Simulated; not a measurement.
## H-type MoTe2 bilayer (3R stacking) in a perpendicular field

What dipole does a perpendicular field induce in the H-type MoTe2 bilayer (3R stacking), and does the gap follow? A positive field points along +c.

Main program and level: unnamed code; plane-wave DFT, r2SCAN-D4, built-in PAW, in the first sound run; inputs show where later runs differ.

### 1. Starting point

The cell holds 6 atoms: 4 Te and 2 Mo. Its edges and angles: a = 3.550 Å, b = 3.550 Å, c = 52.648 Å, α = 90.0°, β = 90.0°, γ = 120.0°. Regions: layer 1: 2H-MoTe2, 3 atoms (2 Te and 1 Mo); layer 2: 2H-MoTe2, 3 atoms (2 Te and 1 Mo). Vacuum lies along c.

### 2. Relaxation

The starting cell is a guess, so the in-plane lattice and the atoms are relaxed first, with the slab cut off from its images along the normal.

input.yaml

```yaml
crystal:
  lattice:
    - [3.55, 0.0, 0.0]
    - [-1.775, 3.0743901834, 0.0]
    - [0.0, 0.0, 52.6482052597]
  atoms:
    - { symbol: Te, position: [0.3333333333, 0.6666666667, 0.3969745958] }
    - { symbol: Mo, position: [0.0, 0.0, 0.432817248] }
    - { symbol: Te, position: [0.3333333333, 0.6666666667, 0.4686599003] }
    - { symbol: Te, position: [0.6666666667, 0.3333333333, 0.5313400997] }
    - { symbol: Mo, position: [0.3333333333, 0.6666666667, 0.567182752] }
    - { symbol: Te, position: [0.6666666667, 0.3333333333, 0.6030254042] }
  periodic: [true, true, false]
kpoints:
  mp_grid: { grid: [12, 12, 1] }
hamiltonian:
  xc: r2scan
  dispersion: d4
scf:
  occupations: { method: fermi_dirac, width: 0.05 }
  convergence: { dr2_threshold: 1.0e-09 }
relax:
  f_tol: 0.004
  max_steps: 90
  cell: {}
output:
  write_potential: true
  write_density: true
  volumetric_format: npy
```

Launch:

```console
dft run input.yaml --threads 4 --pin off --max-ram 12288MiB --backend cpu --events-out ev --progress --plain --runs-dir out
```

The runs that follow: atoms held, field 0; single point, field 0.05 V/Å; atoms held, field -0.05 V/Å; single point, field 0.1 V/Å; atoms held, field 0.2 V/Å; atoms held, field 0.3 V/Å; response, atoms held; same geometry, cutoff 420 eV, functional LDA; same geometry, cutoff 420 eV, functional LDA (run 2); response at this level; same geometry, cutoff 420 eV, functional PBE; same geometry, cutoff 420 eV, functional PBE (run 2); same geometry, cutoff 500 eV, functional r2SCAN; same geometry, cutoff 500 eV, functional r2SCAN (run 2); same geometry, cutoff 420 eV, functional HSE06; same geometry, cutoff 420 eV, functional HSE06 (run 2); side by side; the same run with other settings. Settings of the main run: cutoff 500 eV, 18×18×1 k-mesh, smearing width 0.02585 eV, 2 layers, stack H-type MoTe2 bilayer (3R stacking), PAW set soft 2.

**Question.** What will these runs give for the gap without field?

The induced dipole equals that of a perfect conductor 12.50 Å thick, while the outer atoms lie 10.75 Å apart; an out-of-plane ε follows only once a thickness t is chosen, by 1 − 1/ε = 12.50 Å / t. The two faces differ: the vacuum level above lies 0.05 eV lower than the one below. The gap goes from 1.10 eV to 0.94 eV at 0.3 V/Å.

| Quantity | Value |
| --- | --- |
| gap without field | 1.10 eV |
| ionisation energy, upper face | 4.99 eV |
| electron affinity, upper face | 3.89 eV |
| step between the vacuum levels | -0.0505 eV |
| equivalent conductor thickness, atoms held | 12.5 Å |
| equivalent conductor thickness, LDA | 12.6 Å |
| equivalent conductor thickness, PBE | 12.6 Å |
| equivalent conductor thickness, r2SCAN | 12.5 Å |
| equivalent conductor thickness, HSE06 | 12.5 Å |

Semilocal functionals give gaps that are too small, and excitons are not included. Spin-orbit coupling is left out, which matters for the bands of elements this heavy.

Wall times in the study that this comes from, which may hold more runs than are used here (Te2Mo, 6 atoms), all on 4 threads of Arm Neoverse V1, shared host:

| run | level | k-mesh | cutoff | runs | wall time |
| --- | --- | --- | --- | --- | --- |
| cell relaxation | r2SCAN-D4 | 12×12×1 | 500 eV | 1 | 5.8 min |
| SCF, bands and DOS | r2SCAN-D4 | 18×18×1 | 500 eV | 2 | 80 to 97 s each |
| SCF and bands | r2SCAN-D4 | 18×18×1 | 500 eV | 4 | 72 to 76 s each |
| SCF | LDA | 6×6×1 | 420 eV | 2 | 5.4 to 5.5 s each |
| SCF | PBE | 6×6×1 | 420 eV | 2 | 5.4 s each |
| SCF | r2SCAN | 6×6×1 | 500 eV | 2 | 12 to 13 s each |
| SCF | HSE06 | 6×6×1 | 420 eV | 2 | 66 to 67 s each |

[Logs are printed without paths, hosts, clocks, repeated set-up lines and the standing remarks that a program may print on its own settings, such as how far it seeks lower states.]

[Hosts, paths, dates, database ids (printed as entryN), source tags and the programs' standing remarks are cut or masked in the printed files.]

[Maps of the electrostatic potential energy from the program leave out the sawtooth potential of an applied field or a dipole correction, so their vacuum need not be flat; planar profiles and work functions include it.]
